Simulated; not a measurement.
# 1T-CrTe2 monolayer in a perpendicular field, part 3 of 3

Aim: how the 1T-CrTe2 monolayer screens a field along its normal, and what the field does to its bands. A positive field points along +c.

Plane-wave DFT, PBE-D3(BJ), built-in PAW.

So far. Step 3 (Single point, field 0): The work function of the upper face is 5.02 eV. Step 4 (Single point, field 0.1 V/Å): The dipole is 0.0382 e·Å.

**5. Single point, field -0.1 V/Å**

File input.yaml:

```yaml
crystal:
  lattice:
    - [3.6267592523, 0.0, 0.0]
    - [-1.8133796262, 3.1408656459, 0.0]
    - [0.0, 0.0, 21.3506121021]
  atoms:
    - { symbol: Te, position: [0.6666666667, 0.3333333333, 0.4215335821], spin: -0.13 }
    - { symbol: Cr, position: [0.0, 0.0, 0.5], spin: 2.61 }
    - { symbol: Te, position: [0.3333333333, 0.6666666667, 0.5784664179], spin: -0.13 }
magnetization:
  spin_polarized: true
kpoints:
  mp_grid: { grid: [18, 18, 1] }
  band_path:
    path: [[0, 0, 0], [0.5, 0, 0], [0.33333333, 0.33333333, 0], [0, 0, 0]]
    npoints: 16
hamiltonian:
  xc: pbe
  dispersion: d3bj
scf:
  occupations: { method: fermi_dirac, width: 0.02585 }
  convergence: { dr2_threshold: 1.0e-10 }
efield:
  axis: 3
  dipole_correction: true
  ramp_position: 0.97
  ramp_width: 0.06
  amplitude: -0.1
output:
  write_potential: true
  write_density: true
  volumetric_format: npy
```

Command:

```
dft run input.yaml --threads 2 --pin off --max-ram 3072MiB --backend cpu --events-out ev --progress --plain --runs-dir out
```

Numbers of over 12 decimals in the logs are rounded to 6 here.

The program printed:

```text
[...]
Crystal: 3 atoms, lattice volume = 243.208 Å³
Basis set: ecut = 420 eV, 4667 PW (Γ)
Bands: 30, of which v1, the nominal top of the filled ones, is band 23 counted from 1 (22 counted from 0)
Symmetry: 6 space group operations
k-points: 37 of 324 (time reversal used)
[...]
Starting moments: Σ|m| = 2.87 μB on 3 of 3 sites
[...]
k-point 1 ↑: bands = [... 19 lower, -1.4493, -1.2645, -1.2020, -1.1465, 1.3395, 1.5346, 2.7855, 3.0168, ... 3 higher]
  k-point 2 ↑: bands = [... 19 lower, -1.5338, -1.3348, -1.2119, -1.0359, 0.7986, 1.3958, 2.1759, 2.8703, ... 3 higher]
  k-point 36 ↓: bands = [... 19 lower, -3.0716, -1.8340, -1.8141, 1.9097, 1.9820, 1.9855, 2.5190, 2.5201, ... 3 higher]
[key lines of the parts left out:]
SCF converged after 13 iterations
Magnetization: 2.4495 μB (24.2248 up, 21.7752 down)
Free energy (F): -17339.268492 eV
Fermi energy:    -0.155524 eV
Dipole field:    D = -0.028443 V/Å  (p = -0.038230 e·Å, saw-weighted, corrected)
```

Elapsed: 37 s, on 2 threads of Intel Xeon Platinum 8488C (Sapphire Rapids), shared host; peak memory 0.91 GiB.

The dipole is -0.0382 e·Å.

**6. Response, atoms held**

This step: plane-wave DFT, PBE-D3(BJ), built-in PAW; response to a field along the normal, atoms held.

The dipoles give the slope, and the difference of two potentials shows where the field is screened.

This step gave:

```
equivalent conductor thickness p/(ε₀AE) : 6.073 Å
distance between the outer atoms        : 3.351 Å
```

Table of dipole of the cell by applied field:

```
applied field (V/Å)  dipole of the cell (e·Å)
            -0.1000                   -0.0382
             0.0000                   -2.2e-7
             0.1000                    0.0382
```

The total moment stays at 2.45 μB for applied field from -0.1 to 0.1 V/Å.

Local field over the applied field, running mean. From the potentials at -0.1 and 0.1 V/Å; running mean over 2.5 Å. Local field over applied field against z:

z (Å), local field over applied field and a bar:
```
     4.00      0.999 ##############################
     4.30      0.998 ##############################
     4.74      0.995 ##############################
     5.04      0.990 ##############################
     5.49      0.976 #############################
     5.78      0.957 #############################
     6.23      0.906 ###########################
     6.52      0.848 #########################
     6.82      0.770 #######################
     7.27      0.625 ###################
     7.56      0.521 ###############
     8.01      0.366 ###########
     8.30      0.269 ########
     8.75      0.143 ####
     9.04      0.086 ##
     9.34      0.055 #
     9.79      0.038 
    10.08      0.031 
    10.53      0.022 
    10.82      0.022 
    11.27      0.031 
    11.56      0.038 
    12.01      0.055 #
    12.31      0.086 ##
    12.60      0.143 ####
    13.05      0.269 ########
    13.34      0.366 ###########
    13.79      0.521 ###############
    14.09      0.625 ###################
    14.53      0.770 #######################
    14.83      0.848 #########################
    15.12      0.906 ###########################
    15.57      0.957 #############################
    15.86      0.976 #############################
    16.31      0.990 ##############################
    16.61      0.995 ##############################
    17.05      0.998 ##############################
    17.35      0.999 ##############################
```

Electrons, planar mean, per unit field. Induced electron density against z:

z (Å), induced electron density (e/Å³ per V/Å) and a bar from the least value:
```
      4.5    0.00001 ################
      5.0    0.00004 ################
      5.5    0.00012 ################
      6.0    0.00032 #################
      6.5    0.00079 ###################
      7.0    0.00179 ########################
      7.5    0.00317 ##############################
      8.0    0.00308 ##############################
      8.5    0.00090 ####################
      9.0    0.00055 ##################
      9.5    0.00048 ##################
     10.0   -0.00058 #############
     10.5   -0.00035 ##############
     11.0    0.00068 ###################
     11.5    0.00013 ################
     12.0   -0.00041 ##############
     12.5   -0.00066 #############
     13.0   -0.00139 #########
     13.5   -0.00344 
     14.0   -0.00279 ###
     14.5   -0.00142 #########
     15.0   -0.00061 #############
     15.5   -0.00024 ###############
     16.0   -0.00009 ###############
     16.5   -0.00003 ###############
     17.0   -0.00001 ################
```

By hand: between -0.1 and 0.1 V/Å the dipole changes by 0.07646 e·Å, a slope of 0.3823 e·Å²/V. A perfect conductor of thickness t has p = ε₀AEt, so t = 180.95 × 0.3823 / 11.391 = 6.07 Å (e/ε₀ = 180.95 V·Å, A in Å²).

The induced dipole is that of a conductor 6.07 Å thick.

**7. What came out**

```json
{
 "gap without field": "none",
 "work function, upper face": "5.02 eV",
 "equivalent conductor thickness, atoms held": "6.07 Å"
}
```

What this shows: The induced dipole equals that of a perfect conductor 6.07 Å thick, while the outer atoms lie 3.35 Å apart. There is no gap over 0.03 eV, with or without the field. For an open d or f shell that can be the fault of a semilocal functional without a Hubbard term. The magnetic order is the one reached from the typed start; other orders were not compared. Spin-orbit coupling is left out, which matters for the bands of elements this heavy.

[Logs are printed without paths, hosts, clocks, repeated set-up lines and the standing remarks that a program may print on its own settings, such as how far it seeks lower states.]

[Hosts, paths, dates, database ids (printed as entryN), source tags and the programs' standing remarks are cut or masked in the printed files.]

[Maps of the electrostatic potential energy from the program leave out the sawtooth potential of an applied field or a dipole correction, so their vacuum need not be flat; planar profiles and work functions include it.]
